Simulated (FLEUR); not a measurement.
## MnS: parallel and opposed starts

A self-consistent run ends on one state, which hangs on the start. Several orders of MnS are started in FLEUR and their energies compared.

Program: FLEUR MaX-R8.1. Level of theory: PBEsol with U = 4.9 eV, J = 0.9 eV on Mn d; all-electron FLAPW, Dirac cores, scalar-relativistic bands. Results are calculated unless marked as measured.

The database entry behind the starting cell differs from later determinations by our own check (an axis about 0.2 % short against later determinations), so it need not match the best structure at ambient conditions.

## 1. The structure

Symmetry: Fm-3m, No. 225, cubic system. The conventional cell has a = 5.209 Å, b = 5.209 Å, c = 5.209 Å, α = 90.00°, β = 90.00°, γ = 90.00°. Nearest to Mn lie 6 S at 2.60 Å. Nearest to S lie 6 Mn at 2.60 Å. Farther neighbours and most contacts between anions are not listed.

As a file:

```cif
data_structure
_symmetry_space_group_name_H-M 'Fm-3m'
_symmetry_Int_Tables_number 225
_cell_length_a 5.2090
_cell_length_b 5.2090
_cell_length_c 5.2090
_cell_angle_alpha 90.000
_cell_angle_beta 90.000
_cell_angle_gamma 90.000
_cell_volume 141.34
loop_
_atom_site_label
_atom_site_type_symbol
_atom_site_symmetry_multiplicity
_atom_site_Wyckoff_symbol
_atom_site_fract_x
_atom_site_fract_y
_atom_site_fract_z
_atom_site_occupancy
Mn1 Mn 4 a 0.00000 0.00000 0.00000 1
S1 S 4 b 0.50000 0.00000 0.00000 1
```

## 2. Order 1, typed as ferro +

The parallel start comes first: it shows whether parallel moments hold. The U counters the self-interaction that shrinks the moments of a localised shell.

inpgen writes inp.xml from crystal.txt; cutoffs, mixing, functional, smearing and local orbitals are then set in the file. The k list default-1 (kpts.xml, not shown) is a Γ-centred 8×8×8 mesh; where the ranks do not divide the number of points, some are split in two of half the weight.

The input, inp.xml:

```
<?xml version="1.0" encoding="UTF-8" standalone="no"?>
<fleurInput fleurInputVersion="0.39">
   <comment>
      MnS
   </comment>
   <calculationSetup>
      <cutoffs Kmax="3.97" Gmax="11.9" GmaxXC="11.9" numbands="0"/>
      <scfLoop itmax="130" minDistance="0.0001" maxIterBroyd="15" imix="Anderson" alpha="0.05" precondParam="0.0" spinf="2.0" sdNocoIR="T"/>
      <coreElectrons ctail="T" frcor="F" kcrel="1" coretail_lmax="0"/>
      <xcFunctional name="PBEs" relativisticCorrections="F"/>
      <magnetism jspins="2"/>
      <soc l_soc="F" theta="0.0" phi="0.0" spav="F"/>
      <expertModes spex="0" secvar="F"/>
      <geometryOptimization l_f="F" forcealpha="1.0" forcemix="BFGS" epsdisp="0.00001" epsforce="0.00001"/>
      <ldaU l_linMix="F" mixParam="0.05" spinf="1.0"/>
   </calculationSetup>
   <cell>
      <bzIntegration valenceElectrons="21.0" mode="hist" fermiSmearingEnergy="0.00183747">
         <kPointListSelection listName="default-1"/>
         <xi:include xmlns:xi="http://www.w3.org/2001/XInclude" href="kpts.xml"> </xi:include>
      </bzIntegration>
      <xi:include xmlns:xi="http://www.w3.org/2001/XInclude" href="sym.xml"> </xi:include>
      <bulkLattice scale="1.0">
         <bravaisMatrix>
            <row-1>    0.0000000000000000     4.9217916915206992     4.9217916915206992</row-1>
            <row-2>    4.9217916915206992     0.0000000000000000     4.9217916915206992</row-2>
            <row-3>    4.9217916915206992     4.9217916915206992     0.0000000000000000</row-3>
         </bravaisMatrix>
      </bulkLattice>
   </cell>
   <atomSpecies>
      <species name="Manganese 4.500" element="Mn" atomicNumber="25">
         <mtSphere radius="2.8" gridPoints="925" logIncrement="0.013"/>
         <atomicCutoffs lmax="10" lnonsphr="8"/>
         <electronConfig flipSpins="F">
            <coreConfig>(1s1/2) (2s1/2) (2p1/2) (2p3/2)</coreConfig>
            <valenceConfig>(3s1/2) (3p1/2) (3p3/2) (4s1/2) (3d3/2) (3d5/2)</valenceConfig>
            <stateOccupation state="(3d3/2)" spinUp="1.75" spinDown="0.25"/>
            <stateOccupation state="(3d5/2)" spinUp="3.0" spinDown="0.0"/>
         </electronConfig>
         <energyParameters s="4" p="4" d="3" f="4"/>
         <ldaU l="2" U="4.9" J="0.9" l_amf="F"/>
         <lo type="SCLO" l="0" n="3" eDeriv="0"/>
         <lo type="SCLO" l="1" n="3" eDeriv="0"/>
      </species>
      <species name="Sulfur (S)" element="S" atomicNumber="16">
         <mtSphere radius="1.89" gridPoints="625" logIncrement="0.018"/>
         <atomicCutoffs lmax="8" lnonsphr="6"/>
         <electronConfig flipSpins="F">
            <coreConfig>(1s1/2) (2s1/2) (2p1/2) (2p3/2)</coreConfig>
            <valenceConfig>(3s1/2) (3p1/2) (3p3/2)</valenceConfig>
            <stateOccupation state="(3p1/2)" spinUp="0.666667" spinDown="0.666667"/>
            <stateOccupation state="(3p3/2)" spinUp="1.333333" spinDown="1.333333"/>
         </electronConfig>
         <energyParameters s="3" p="3" d="3" f="4"/>
      </species>
   </atomSpecies>
   <atomGroups>
      <atomGroup species="Manganese 4.500">
         <relPos label="                   1">.0000000000 .0000000000 .0000000000</relPos>
         <force calculate="T" relaxXYZ="TTT"/>
      </atomGroup>
      <atomGroup species="Sulfur (S)">
         <relPos label="                   2">1.000/2.000 1.000/2.000 1.000/2.000</relPos>
         <force calculate="T" relaxXYZ="TTT"/>
      </atomGroup>
   </atomGroups>
   <output dos="F" band="F" slice="F">
      <bandDOS minEnergy="-.5*Htr" maxEnergy="0.5*Htr" sigma="0.015" storeEVData="T"/>
      <plotting iplot="0" polar="F">
         <plot TwoD="T" vec1="  1.0  0.0  0.0" vec2="  0.0  1.0  0.0" vec3="  0.0  0.0  1.0" zero="  0.0  0.0  0.0" file="plot"/>
      </plotting>
      <moessbauerParams electricFieldGradient="F" isomerShift="T" coreHyperfine="T" valenceHyperfine="T"/>
   </output>
</fleurInput>
```

The input, crystal.txt:

```
MnS
&input film=F cartesian=F /
0.00000000000  2.60450000000  2.60450000000
2.60450000000  0.00000000000  2.60450000000
2.60450000000  2.60450000000  0.00000000000
1.8897261246
1.0 1.0 1.0

2
25 0.00000000000  0.00000000000  0.00000000000 : 4.500
16 0.50000000000  0.50000000000  0.50000000000

&kpt div1=8 div2=8 div3=8 gamma=T /
```

Started as:

```
$ OMP_NUM_THREADS=1 inpgen -f crystal.txt > inpgen.log  # inp.xml is then edited as shown
$ OMP_NUM_THREADS=1 mpirun -n 4 fleur_MPI > fleur.log
```

Log:

```text
Welcome to FLEUR        (www.flapw.de)
      MaX-Release 8.1          (www.max-centre.eu)

 ========== k-point set info ==========
 Selected k-point list: default-1
 k-point list type: mesh
 0 x 0 x 0
 Number of k points: 32

 ------------Calculation Setup---------------------------
 Number of MPI-tasks      :            4
 Number of PE/node        :            4
 Number of OMP-threads    :            1
 k-points in parallel     :            4
 pe's per k-point         :            1
 No of k-point loops      :            8
 Eigenvalue solver        :       lapack
 Number of basis functions:          277
 Approximate size of matrices (H+S) per k-point:         0.001 GB
 --------------------------------------------------------
 no density matrix found ... skipping LDA+U
 [... lines of the core solver left out ...]
 Reset of history
 Iteration:     1   Distance:       6.46644653 me/bohr^3
 [... lines of the core solver left out ...]
 Iteration:     2   Distance:       6.95020332 me/bohr^3
 [... lines of the core solver left out ...]
 Iteration:     3   Distance:       6.56270060 me/bohr^3
 [... lines of the core solver left out ...]
 Iteration:     4   Distance:       3.90239540 me/bohr^3
 [... lines of the core solver left out ...]
 Iteration:     5   Distance:       1.80454788 me/bohr^3
 [... lines of the core solver left out ...]
 Iteration:     6   Distance:       1.35593372 me/bohr^3
 [... lines of the core solver left out ...]
 Iteration:     7   Distance:       0.33871837 me/bohr^3
 [... lines of the core solver left out ...]
[... rest left out ...]

--- out.xml (last complete iteration) ---
<iteration numberForCurrentRun="   16" overallNumber="   16">
         <energyParameters units="Htr">
            <atomicEP atomType="1" spin="1" branch="4s" branchLowest="-2.74" branchHighest="0.96" value="0.1470446254"/>
            <atomicEP atomType="1" spin="1" branch="4p" branchLowest="-1.60" branchHighest="1.40" value="0.2878064405"/>
            <atomicEP atomType="1" spin="1" branch="3d" branchLowest="-9.99" branchHighest="0.20" value="0.1433608455"/>
            <atomicEP atomType="1" spin="1" branch="4f" branchLowest="-9.99" branchHighest="2.41" value="0.6060546430"/>
            <loAtomicEP atomType="1" spin="1" branch="3s" branchLowest="-26.83" branchHighest="-2.74" value="-2.7435796142"/>
            <loAtomicEP atomType="1" spin="1" branch="3p" branchLowest="-22.66" branchHighest="-1.60" value="-1.6000037157"/>
            <atomicEP atomType="2" spin="1" branch="3s" branchLowest="-7.27" branchHighest="0.93" value="-0.2940430356"/>
            <atomicEP atomType="2" spin="1" branch="3p" branchLowest="-5.25" branchHighest="1.52" value="-0.0262189446"/>
            <atomicEP atomType="2" spin="1" branch="3d" branchLowest="-9.99" branchHighest="2.13" value="0.2026451314"/>
            <atomicEP atomType="2" spin="1" branch="4f" branchLowest="-9.99" branchHighest="5.04" value="0.3699469885"/>
            <atomicEP atomType="1" spin="2" branch="4s" branchLowest="-2.56" branchHighest="1.09" value="0.1835753738"/>
            <atomicEP atomType="1" spin="2" branch="4p" branchLowest="-1.42" branchHighest="1.52" value="0.3095608339"/>
            <atomicEP atomType="1" spin="2" branch="3d" branchLowest="-9.99" branchHighest="0.38" value="0.2896412425"/>
            <atomicEP atomType="1" spin="2" branch="4f" branchLowest="-9.99" branchHighest="2.54" value="0.6152123831"/>
            <loAtomicEP atomType="1" spin="2" branch="3s" branchLowest="-26.76" branchHighest="-2.56" value="-2.5631534175"/>
            <loAtomicEP atomType="1" spin="2" branch="3p" branchLowest="-22.60" branchHighest="-1.42" value="-1.4225549340"/>
            <atomicEP atomType="2" spin="2" branch="3s" branchLowest="-7.27" branchHighest="0.94" value="-0.2891087090"/>
            <atomicEP atomType="2" spin="2" branch="3p" branchLowest="-5.25" branchHighest="1.53" value="-0.0218477355"/>
            <atomicEP atomType="2" spin="2" branch="3d" branchLowest="-9.99" branchHighest="2.13" value="0.2066593909"/>
            <atomicEP atomType="2" spin="2" branch="4f" branchLowest="-9.99" branchHighest="5.05" value="0.3739215770"/>
         </energyParameters>
         <bandgap value="0.7258608608" units="eV"/>
         <sumValenceSingleParticleEnergies value="-13.6099812955" units="Htr"/>
         <FermiEnergy value="0.2706015629" units="Htr"/>
         <valenceDensity>
            <mtCharges spin="1">
               <mtCharge atomType="1" total="9.5335049" s="1.2496591" p="3.2914695" d="4.9367946" f="0.0426118"/>
               <mtCharge atomType="2" total="1.8205688" s="0.6331452" p="1.1685117" d="0.0173086" f="0.0013484"/>
            </mtCharges>
            <mtCharges spin="2">
               <mtCharge atomType="1" total="4.7778029" s="1.1774496" p="3.2317784" d="0.3203242" f="0.0361739"/>
               <mtCharge atomType="2" total="1.7317852" s="0.6162820" p="1.1110178" d="0.0041744" f="0.0002805"/>
            </mtCharges>
            <spinDependentCharge spin="1" total="12.9999933" interstitial="1.6459195" mtSpheres="11.3540737"/>
            <spinDependentCharge spin="2" total="8.0000067" interstitial="1.4904187" mtSpheres="6.5095880"/>
            <totalCharge value="21.0000000000"/>
         </valenceDensity>
         <allElectronCharges>
            <spinDependentCharge spin="1" total="23.0000016" interstitial="1.6462003" mtSpheres="21.3538013"/>
            <spinDependentCharge spin="2" total="17.9999984" interstitial="1.4906984" mtSpheres="16.5093000"/>
            <totalCharge value="40.9999999943"/>
         </allElectronCharges>
         <magneticMomentsInMTSpheres units="muBohr">
            <globalMagMoment atomType="1" vec="0.00000   0.00000   4.75572"/>
            <localMagMoment atomType="1" vec="0.00000   0.00000   4.75572"/>
            <globalMagMoment atomType="2" vec="0.00000   0.00000   0.08878"/>
            <localMagMoment atomType="2" vec="0.00000   0.00000   0.08878"/>
         </magneticMomentsInMTSpheres>
         <moessbauerParams unitsHFF="kG" unitsIS="e/bohr^3" unitsEFG="Htr/bohr^2">
            <coreHyperfineField atomType="1" hffTotal="-971.66700" isTotal="13019.05710">
               <shell n="1" l="0" hff="-14.08035" isomerShift="11911.71847"/>
               <shell n="2" l="0" hff="-959.98020" isomerShift="1101.82776"/>
               <shell n="2" l="1" hff="2.39354" isomerShift="5.51087"/>
            </coreHyperfineField>
            <coreHyperfineField atomType="2" hffTotal="-2.85782" isTotal="2922.37114">
               <shell n="1" l="0" hff="-3.63902" isomerShift="2715.09307"/>
               <shell n="2" l="0" hff="0.79615" isomerShift="206.91860"/>
               <shell n="2" l="1" hff="-0.01495" isomerShift="0.35947"/>
            </coreHyperfineField>
            <isomerShift atomType="1" nucleusRadius="0.0000898" averageDensity="13180.26587"/>
            <isomerShift atomType="2" nucleusRadius="0.0000750" averageDensity="2940.84430"/>
         </moessbauerParams>
         <totalEnergy value="    -1556.1130111117" units="Htr">
            <sumOfEigenvalues value="     -895.5414567430">
               <coreElectrons value="-881.9314754475"/>
               <valenceElectrons value="-13.6099812955"/>
            </sumOfEigenvalues>
            <densityCoulombPotentialIntegral value="-2367.7145773909"/>
            <densityEffectivePotentialIntegral value="-2467.5076552964"/>
            <chargeDenXCDenIntegral value="-76.2844355934"/>
            <FockExchangeEnergyValence value="0.0000000000"/>
            <FockExchangeEnergyCore value="0.0000000000"/>
            <atomTypeDependentContributions atomType="1">
               <electronNucleiInteractionDifferentMTs value="1382.2237195333"/>
               <MadelungTerm value="-6.6986891540"/>
            </atomTypeDependentContributions>
            <atomTypeDependentContributions atomType="2">
               <electronNucleiInteractionDifferentMTs value="468.2693768301"/>
               <MadelungTerm value="-11.1065393554"/>
            </atomTypeDependentContributions>
            <dftUCorrection value="-0.3608394966"/>
            <tkbTimesEntropy value="0.0000002043"/>
            <freeEnergy value="-1556.1130113160"/>
            <extrapolationTo0K value="-1556.1130112139"/>
         </totalEnergy>
         <ldaUDensityMatrix>
            <densityMatrixFor spin="1" atomType="1" uIndex="1" l="2" U="4.90000000" J="0.90000000">
               (+0.99118,+0.00000) (+0.00000,+0.00000) (+0.00000,+0.00000) (+0.00000,+0.00000) (+0.01911,+0.00000)
               (+0.00000,+0.00000) (+0.97207,+0.00000) (+0.00000,+0.00000) (+0.00000,+0.00000) (+0.00000,+0.00000)
               (+0.00000,+0.00000) (+0.00000,+0.00000) (+1.01030,+0.00000) (+0.00000,+0.00000) (+0.00000,+0.00000)
               (+0.00000,+0.00000) (+0.00000,+0.00000) (+0.00000,+0.00000) (+0.97207,+0.00000) (+0.00000,+0.00000)
               (+0.01911,+0.00000) (+0.00000,+0.00000) (+0.00000,+0.00000) (+0.00000,+0.00000) (+0.99118,+0.00000)
            </densityMatrixFor>
            <densityMatrixFor spin="2" atomType="1" uIndex="1" l="2" U="4.90000000" J="0.90000000">
               (+0.07403,+0.00000) (+0.00000,+0.00000) (+0.00000,+0.00000) (+0.00000,+0.00000) (+0.04983,+0.00000)
               (+0.00000,+0.00000) (+0.02420,+0.00000) (+0.00000,+0.00000) (+0.00000,+0.00000) (+0.00000,+0.00000)
               (+0.00000,+0.00000) (+0.00000,+0.00000) (+0.12386,+0.00000) (+0.00000,+0.00000) (+0.00000,+0.00000)
               (+0.00000,+0.00000) (+0.00000,+0.00000) (+0.00000,+0.00000) (+0.02420,+0.00000) (+0.00000,+0.00000)
               (+0.04983,+0.00000) (+0.00000,+0.00000) (+0.00000,+0.00000) (+0.00000,+0.00000) (+0.07403,+0.00000)
            </densityMatrixFor>
         </ldaUDensityMatrix>
         <ldaUDensityMatrixConvergence>
            <distance spin="1" distance="0.000000"/>
            <distance spin="2" distance="0.000000"/>
         </ldaUDensityMatrixConvergence>
         <densityConvergence units="me/bohr^3">
            <chargeDensity spin="1" distance="0.0000046028"/>
            <chargeDensity spin="2" distance="0.0000101255"/>
            <overallChargeDensity distance="0.0000124841"/>
            <spinDensity distance="0.0000095693"/>
         </densityConvergence>
      </iteration>
```

Elapsed: 11 s, on 4 MPI ranks of Arm Neoverse V2, shared host; peak memory 0.23 GiB.

Read from the output:

```
free energy                                                       : -42343.9922 eV
program's band gap on this mesh (in a metal only a level spacing) : 0.7259 eV
magnetization                                                     : 5 μB
final state                                                       : ferromagnetic
largest moment                                                    : 4.756 μB
```

After 16 cycles the largest moment stands at 4.76 μB.

[end of part 1 of 3]

[Logs and program files are shortened in this print: banners, set-up blocks, solver, clock and traceback lines can be left out without a mark of their own.]

[Logs are printed without paths, hosts, clocks, repeated set-up lines and the standing remarks that a program may print on its own settings, such as how far it seeks lower states.]

[Hosts, paths, dates, database ids (printed as entryN), source tags and the programs' standing remarks are cut or masked in the printed files.]

[Where a cell is said to come from a database of computed structures, the database is the Materials Project.]
